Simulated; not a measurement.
Entries from a set of simulations; values are calculated unless marked as measured.

**LiWO2 (built on the sites of a database entry of LiMoO2): phonons and vibrational spectra**

Symmetry: R-3m, No. 166, trigonal system. The conventional cell has a = 2.751 Å, b = 2.751 Å, c = 16.260 Å, α = 90.00°, β = 90.00°, γ = 120.00°. Nearest to Li lie 6 O at 2.05 Å. Nearest to W lie 6 O at 2.13 Å. Nearest to O lie 3 Li at 2.05 Å and 3 W at 2.13 Å. Farther neighbours and most contacts between anions are not listed.

```
method                                                  : DFT PBEsol, scalar-relativistic, plane waves, norm-conserving pseudopotentials
program                                                 : unnamed code
settings of one run                                     : cutoff 1142.88 eV, 18×18×18 k-mesh, Methfessel-Paxton occupations, smearing width 0.2 eV
cost                                                    : 1 run, 16 min in all on 8 threads of Intel Xeon Platinum 8375C at 2.90GHz (Ice Lake), shared host (the runs of this entry)
notes                                                   : The structure was built from a prototype and need not be the compound’s stable phase. With no gap, or one that is small against the smearing, the frequencies hang on the k mesh and the smearing, most of all near Kohn anomalies. The phonon runs are without spin polarisation, although the cell has an odd electron count. Spin-orbit coupling is left out, which can matter for the heavy elements here. The starting cell was built on a prototype and not taken from a measurement, so the phase need not exist. These are harmonic frequencies at zero temperature: [rest of the remark cut]
space group (within 0.01 Å)                             : R-3m
volume per atom                                         : 8.88 Å³
electronic character                                    : no gap on this mesh
highest optical mode at the zone centre (no LO-TO term) : 656 cm⁻¹
lowest optical zone-centre mode                         : 251 cm⁻¹
imaginary modes at Γ (the only wavevector solved)       : none
```

The structure is stable against zone-centre distortions, since no mode there is imaginary; other wavevectors were not solved, so zone-boundary instabilities are untested. The optical modes at Γ span 251 to 656 cm⁻¹.

[Logs are printed without paths, hosts, clocks, repeated set-up lines and the standing remarks that a program may print on its own settings, such as how far it seeks lower states.]

[Hosts, paths, dates, database ids (printed as entryN), source tags and the programs' standing remarks are cut or masked in the printed files.]
